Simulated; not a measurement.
# Current across vacuum gaps: Mg(0001) / 3.5 Å vacuum / Mg(0001) and others, part 2 of 2

The current across several gaps between the same faces, first Mg(0001) / 3.5 Å vacuum / Mg(0001).

unnamed code; plane-wave DFT, PBEsol, PAW files; density and current solved under bias between two reservoirs (Landauer), atoms on ideal sites.

So far, voltage drop at 0.25 V (V): step 2 (gap of 3.5 Å) 0.0871; step 3 (another cell, gap 4.5 A, plane to plane) 0.199.

## 4. Gap of 5.5 Å, plane to plane

The electrodes are moved to 5.5 Å; the physical settings stay.

The cell differs from the one that the last finished run ended in (c 65.393 → 66.393 Å).

The input, input.yaml:

```yaml
crystal:
  lattice:
    - [3.20927, 0.0, 0.0]
    - [-1.604635, 2.7793093476, 0.0]
    - [0.0, 0.0, 66.39297]
  atoms:
    - { symbol: Mg, position: [0.3333333333, 0.6666666667, 0.1054328493] }
    - { symbol: Mg, position: [0.6666666667, 0.3333333333, 0.1446714163] }
    - { symbol: Mg, position: [0.3333333333, 0.6666666667, 0.1839099832] }
    - { symbol: Mg, position: [0.6666666667, 0.3333333333, 0.2231485502] }
    - { symbol: Mg, position: [0.3333333333, 0.6666666667, 0.2623871172] }
    - { symbol: Mg, position: [0.6666666667, 0.3333333333, 0.3016256842] }
    - { symbol: Mg, position: [0.3333333333, 0.6666666667, 0.3408642511] }
    - { symbol: Mg, position: [0.6666666667, 0.3333333333, 0.3801028181] }
    - { symbol: Mg, position: [0.3333333333, 0.6666666667, 0.4193413851] }
    - { symbol: Mg, position: [0.6666666667, 0.3333333333, 0.4585799521] }
    - { symbol: Mg, position: [0.6666666667, 0.3333333333, 0.5414200479] }
    - { symbol: Mg, position: [0.3333333333, 0.6666666667, 0.5806586149] }
    - { symbol: Mg, position: [0.6666666667, 0.3333333333, 0.6198971819] }
    - { symbol: Mg, position: [0.3333333333, 0.6666666667, 0.6591357489] }
    - { symbol: Mg, position: [0.6666666667, 0.3333333333, 0.6983743158] }
    - { symbol: Mg, position: [0.3333333333, 0.6666666667, 0.7376128828] }
    - { symbol: Mg, position: [0.6666666667, 0.3333333333, 0.7768514498] }
    - { symbol: Mg, position: [0.3333333333, 0.6666666667, 0.8160900168] }
    - { symbol: Mg, position: [0.6666666667, 0.3333333333, 0.8553285837] }
    - { symbol: Mg, position: [0.3333333333, 0.6666666667, 0.8945671507] }
kpoints:
  mp_grid: { grid: [7, 7, 1] }
hamiltonian:
  xc: pbesol
scf:
  occupations: { method: fermi_dirac, width: 0.1 }
  max_iter: 80
output:
  current_voltage:
    leads: [[4, 6], [14, 16]]
    bias: [0.25, 0.5, 1.0]
    kmesh: [16, 16]
    de: 0.036
    electrode_ends: [9, 10]
  write_potential: true
  write_density: true
  volumetric_format: npy
```

Launch:

```sh
> dft run input.yaml --threads 8 --pin off --max-ram 14336MiB --backend cpu --events-out ev --progress --plain --runs-dir out
```

Numbers of over 12 decimals in the logs are rounded to 6 here.

Log:

```text
[...]
Crystal: 20 atoms, lattice volume = 592.196 Å³
Basis set: ecut = 420 eV, 11765 PW (Γ)
Bands: 120, of which v1, the nominal top of the filled ones, is band 100 counted from 1 (99 counted from 0)
Symmetry: 12 space group operations
[...]
k-points: 8 of 49 (time reversal used)
[...]
k-point 7: bands = [... 96 lower, 3.9586, 3.9591, 3.9652, 3.9781, 3.9944, 4.0023, 4.1037, 4.1048, ... 16 higher]
--- Current–voltage curve ---
[...]
electrodes : end at 30.45 and 35.95 Å
  density    : 162 bands, filled at a thermal energy of 1.000e-1 eV; current at 300 K
[...]
+1     3.6802e-6           3.5952e-6            3.6800e-6      6.5515e-10     +0.953           1.92e-2           42.0   5
  At 0 V the conductance is 4.4080e-6 S, 4.9420e13 S/m².
[key lines of the parts left out:]
SCF converged after 7 iterations
Free energy (F): -38239.859411 eV
Fermi energy:    3.620236 eV
```

Elapsed: 2.1 min, on 8 threads of Arm Neoverse V2, shared host; peak memory 3.4 GiB; 13 min of CPU time.

Numbers from this step:

| Item | Value |
| --- | --- |
| free energy | -38239.8594 eV |
| energy at zero smearing | -38239.7132 eV |
| Fermi energy | 3.620 eV |
| conductance at 0 V | 4.94e13 S/m² |
| conductance at 0 V per cell | 0.05689 G₀ |
| current at 0.25 V | 1.00e-6 A |
| voltage drop at 0.25 V | 0.2380 V |
| current at 0.5 V | 1.75e-6 A |
| voltage drop at 0.5 V | 0.4774 V |
| current at 1 V | 3.68e-6 A |
| voltage drop at 1 V | 0.9531 V |
| I/V at the lowest positive bias, per cell | 0.05164 G₀ |

Cell area 8.920 Å². The current through one cell, I by bias:

| bias (V) | current through one cell, I (μA) |
| --- | --- |
| 0.000 | 0 |
| 0.250 | 1.00 |
| 0.500 | 1.75 |
| 1.000 | 3.68 |

I/V at 0.25 V is 0.05164 G0 per cell, against 0.2176 at 4.5 Å.

## 5. The sweep at 6.5 Å, gap 6.5 A, plane to plane

The electrodes are moved to 6.5 Å; the physical settings stay.

The cell differs from the one that the last finished run ended in (c 66.393 → 67.393 Å).

The input, input.yaml:

```yaml
crystal:
  lattice:
    - [3.20927, 0.0, 0.0]
    - [-1.604635, 2.7793093476, 0.0]
    - [0.0, 0.0, 67.39297]
  atoms:
    - { symbol: Mg, position: [0.3333333333, 0.6666666667, 0.1038684005] }
    - { symbol: Mg, position: [0.6666666667, 0.3333333333, 0.1425247322] }
    - { symbol: Mg, position: [0.3333333333, 0.6666666667, 0.1811810638] }
    - { symbol: Mg, position: [0.6666666667, 0.3333333333, 0.2198373955] }
    - { symbol: Mg, position: [0.3333333333, 0.6666666667, 0.2584937272] }
    - { symbol: Mg, position: [0.6666666667, 0.3333333333, 0.2971500588] }
    - { symbol: Mg, position: [0.3333333333, 0.6666666667, 0.3358063905] }
    - { symbol: Mg, position: [0.6666666667, 0.3333333333, 0.3744627222] }
    - { symbol: Mg, position: [0.3333333333, 0.6666666667, 0.4131190538] }
    - { symbol: Mg, position: [0.6666666667, 0.3333333333, 0.4517753855] }
    - { symbol: Mg, position: [0.6666666667, 0.3333333333, 0.5482246145] }
    - { symbol: Mg, position: [0.3333333333, 0.6666666667, 0.5868809462] }
    - { symbol: Mg, position: [0.6666666667, 0.3333333333, 0.6255372778] }
    - { symbol: Mg, position: [0.3333333333, 0.6666666667, 0.6641936095] }
    - { symbol: Mg, position: [0.6666666667, 0.3333333333, 0.7028499412] }
    - { symbol: Mg, position: [0.3333333333, 0.6666666667, 0.7415062728] }
    - { symbol: Mg, position: [0.6666666667, 0.3333333333, 0.7801626045] }
    - { symbol: Mg, position: [0.3333333333, 0.6666666667, 0.8188189362] }
    - { symbol: Mg, position: [0.6666666667, 0.3333333333, 0.8574752678] }
    - { symbol: Mg, position: [0.3333333333, 0.6666666667, 0.8961315995] }
kpoints:
  mp_grid: { grid: [7, 7, 1] }
hamiltonian:
  xc: pbesol
scf:
  occupations: { method: fermi_dirac, width: 0.1 }
  max_iter: 80
output:
  current_voltage:
    leads: [[4, 6], [14, 16]]
    bias: [0.25, 0.5, 1.0]
    kmesh: [16, 16]
    de: 0.036
    electrode_ends: [9, 10]
  write_potential: true
  write_density: true
  volumetric_format: npy
```

Log:

```text
[...]
Crystal: 20 atoms, lattice volume = 601.115 Å³
Basis set: ecut = 420 eV, 11913 PW (Γ)
Bands: 120, of which v1, the nominal top of the filled ones, is band 100 counted from 1 (99 counted from 0)
Symmetry: 12 space group operations
[...]
k-points: 8 of 49 (time reversal used)
[...]
k-point 7: bands = [... 96 lower, 3.8546, 3.8546, 3.8657, 3.8693, 3.8917, 3.8937, 3.9997, 3.9999, ... 16 higher]
--- Current–voltage curve ---
[...]
electrodes : end at 30.45 and 36.95 Å
  density    : 163 bands, filled at a thermal energy of 1.000e-1 eV; current at 300 K
[...]
+0.5     3.1903e-7           3.1482e-7            3.1910e-7      8.1054e-11     +0.495           8.06e-3           28.9   4
[...]
At 0 V the conductance is 7.4764e-7 S, 8.3821e12 S/m².
[key lines of the parts left out:]
SCF converged after 7 iterations
Free energy (F): -38239.831652 eV
Fermi energy:    3.516513 eV
```

Wall time 2.2 min (8 threads); peak memory 3.4 GiB.

This step gave:

| Property | Result |
| --- | --- |
| free energy | -38239.8317 eV |
| energy at zero smearing | -38239.6846 eV |
| Fermi energy | 3.517 eV |
| conductance at 0 V | 8.38e12 S/m² |
| conductance at 0 V per cell | 0.009649 G₀ |
| current at 0.25 V | 1.75e-7 A |
| voltage drop at 0.25 V | 0.2472 V |
| current at 0.5 V | 3.19e-7 A |
| voltage drop at 0.5 V | 0.4946 V |
| current at 1 V | 6.76e-7 A |
| voltage drop at 1 V | 0.9890 V |
| I/V at the lowest positive bias, per cell | 0.009018 G₀ |

Cell area 8.920 Å². Table of current through one cell, I by bias:

| bias (V) | current through one cell, I (μA) |
| --- | --- |
| 0.000 | 0 |
| 0.250 | 0.175 |
| 0.500 | 0.319 |
| 1.000 | 0.676 |

I/V at 0.25 V is 0.009018 G0 per cell, against 0.05164 at 5.5 Å.

By hand for the two widest gaps: β = ln(0.0516/0.00902) / (6.5 − 5.5) Å = 1.75 Å⁻¹, and ħ²β²/8m = 0.9525 eV Å² × β² = 2.90 eV.

## 6. Cost and result by level

Times are for 8 threads of Arm Neoverse V2, shared host. The series side by side:

| no. | gap (A, plane to plane) | I/V at the lowest positive bias, per cell (G₀) | current at 0.25 V (A) | current at 0.5 V (A) | time | memory (GiB) |
| --- | --- | --- | --- | --- | --- | --- |
| 1 | 3.5 | 0.6186 | 1.20e-5 | 2.22e-5 | 2.2 min | 3.4 |
| 2 | 4.5 | 0.2176 | 4.22e-6 | 7.19e-6 | 2.2 min | 3.3 |
| 3 | 5.5 | 0.05164 | 1.00e-6 | 1.75e-6 | 2.1 min | 3.4 |
| 4 | 6.5 | 0.009018 | 1.75e-7 | 3.19e-7 | 2.2 min | 3.4 |

The runs together. The transmission per spin at 0 V, zone mean by energy, zero at the Fermi level:

| energy (eV) | 3.5 | 4.5 | 5.5 | 6.5 |
| --- | --- | --- | --- | --- |
| -0.288 | 0.553 | 0.190 | 0.0401 | 0.00621 |
| -0.252 | 0.563 | 0.195 | 0.0419 | 0.00657 |
| -0.216 | 0.593 | 0.205 | 0.0443 | 0.00700 |
| -0.180 | 0.604 | 0.213 | 0.0466 | 0.00743 |
| -0.144 | 0.614 | 0.221 | 0.0491 | 0.00791 |
| -0.108 | 0.625 | 0.227 | 0.0512 | 0.00836 |
| -0.072 | 0.632 | 0.235 | 0.0534 | 0.00881 |
| -0.036 | 0.636 | 0.239 | 0.0551 | 0.00922 |
| 0.000 | 0.639 | 0.240 | 0.0561 | 0.00955 |
| 0.036 | 0.695 | 0.255 | 0.0592 | 0.0101 |
| 0.072 | 0.720 | 0.268 | 0.0622 | 0.0107 |
| 0.108 | 0.690 | 0.262 | 0.0629 | 0.0111 |
| 0.144 | 0.669 | 0.260 | 0.0640 | 0.0115 |
| 0.180 | 0.728 | 0.276 | 0.0662 | 0.0120 |
| 0.216 | 0.683 | 0.263 | 0.0700 | 0.0125 |
| 0.252 | 0.693 | 0.274 | 0.0813 | 0.0137 |
| 0.288 | 0.685 | 0.284 | 0.0724 | 0.0138 |

## 7. What came out

| Property | Result |
| --- | --- |
| I/V at 0.25 V, gap 3.5 Å | 0.6186 G0 per cell |
| I/V at 0.25 V, gap 4.5 Å | 0.2176 G0 per cell |
| I/V at 0.25 V, gap 5.5 Å | 0.05164 G0 per cell |
| I/V at 0.25 V, gap 6.5 Å | 0.009018 G0 per cell |
| decay constant β over all gaps | 1.41 Å⁻¹ |
| decay constant β between the two widest gaps | 1.75 Å⁻¹ |
| apparent barrier ħ²β²/8m from the widest gaps | 2.90 eV |

**Reading.** Between the two widest gaps the current (at 0.25 V) falls by a factor of 5.7 per ångström (β = 1.7 Å⁻¹), an apparent barrier of 2.9 eV. The gaps are counted from plane to plane of nuclei. Over all gaps β is 1.4 Å⁻¹, lower, since the current saturates towards contact (0.62 G0 per cell at 3.5 Å). An apparent barrier under the work function is expected while the two surface potentials overlap. At 1 V the share of the bias that falls between the cuts in the two leads rises from 41 % at 3.5 Å to 98.9 % at 6.5 Å. On every other k-point the current at 4.5 Å differs by up to 13 % (at 0.25 V), so the mesh isn't converged.

[Logs are printed without paths, hosts, clocks, repeated set-up lines and the standing remarks that a program may print on its own settings, such as how far it seeks lower states.]

[Hosts, paths, dates, database ids (printed as entryN), source tags and the programs' standing remarks are cut or masked in the printed files.]
